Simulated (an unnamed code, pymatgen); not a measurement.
**What cell gives these lines?**

A single-phase powder gives the lines below with X-rays of λ = 1 Å. It contains Ag, Br and Li.

The pattern is calculated, not measured: kinematic powder X-ray diffraction, neutral independent atoms without anomalous dispersion, Lorentz-polarisation factor of an unpolarised beam without monochromator (pymatgen; isotropic B of 0.97 Å² (Ag), 1.44 Å² (Br) and 2.37 Å² (Li)). Listed are lines of intensity 0.5 or more between 2° and 20°.

2θ in degrees (relative intensity): 10.809 (100), 10.818 (50), 15.051 (0.9), 15.575 (1.5), 15.591 (0.7), 18.108 (6.3), 18.979 (6.0), 19.015 (12)

**Task.** Index the lines, give the cell and say what the absences tell of the space group.

A cell with monoclinic axes accounts for every line: 1/d² = h²a*² + k²b*² + l²c*² + 2hl a*c* cos β*. Least squares over the listed lines gives a*² = 0.017087, b*² = 0.018398, c*² = 0.035542 and 2a*c* cos β* = 0.002417 Å⁻².

| 2θ (°) | 1/d² obs | hkl | 1/d² calc |
| --- | --- | --- | --- |
| 10.809 | 0.03548 | 110 | 0.03548 |
| 10.818 | 0.03554 | 001 | 0.03554 |
| 15.051 | 0.06861 | 1 1 -1 | 0.06861 |
| 15.575 | 0.07344 | 111 | 0.07344 |
| 15.591 | 0.07359 | 020 | 0.07359 |
| 18.108 | 0.09906 | 2 0 -1 | 0.09906 |
| 18.979 | 0.10872 | 201 | 0.10872 |
| 19.015 | 0.10913 | 021 | 0.10913 |

Cell: a = 7.6594 Å, b = 7.3726 Å, c = 5.3107 Å, β = 92.81°; volume 299.5 Å³. Other choices of a and c in the same plane describe the same lattice.

All indices obey h+k=2n, so the lattice is C-centred (C). The space group sets no further condition on zones or rows. Absences alone leave C2, Cm and C2/m; intensities must choose among them.

The lines alone don't give the cell's content. In the model, 2 formula units of LiAgBr3 fill the cell, 30.0 Å³ a site, density 3.93 g/cm³.

The structure behind the pattern is LiAgBr₃ in Cm (no. 8):

| site | atom | x | y | z |
| --- | --- | --- | --- | --- |
| 2a | Ag | 0.4686 | 0 | 0.5236 |
| 4b | Br | 0.7129 | 0.7459 | 0.5328 |
| 2a | Br | 0.4598 | 0 | 0.0253 |
| 2a | Li | 0.1462 | 0 | 0.8486 |

A made-up structure: cell and coordinates come from a PBEsol relaxation of a made-up starting structure.

Wall times of the underlying runs (LiAgBr3), all on 4 threads of Intel Xeon Platinum 8488C (Sapphire Rapids), shared host:

| program | run | level | atoms | k-mesh | cutoff | wall time |
| --- | --- | --- | --- | --- | --- | --- |
| pymatgen | X-ray powder pattern | – | – | – | – | 1.5 s |
| unnamed code | cell relaxation | PBEsol | 5 | 5×5×5 | 420 eV | 26 s |

[A formula made up here can match a known compound.]
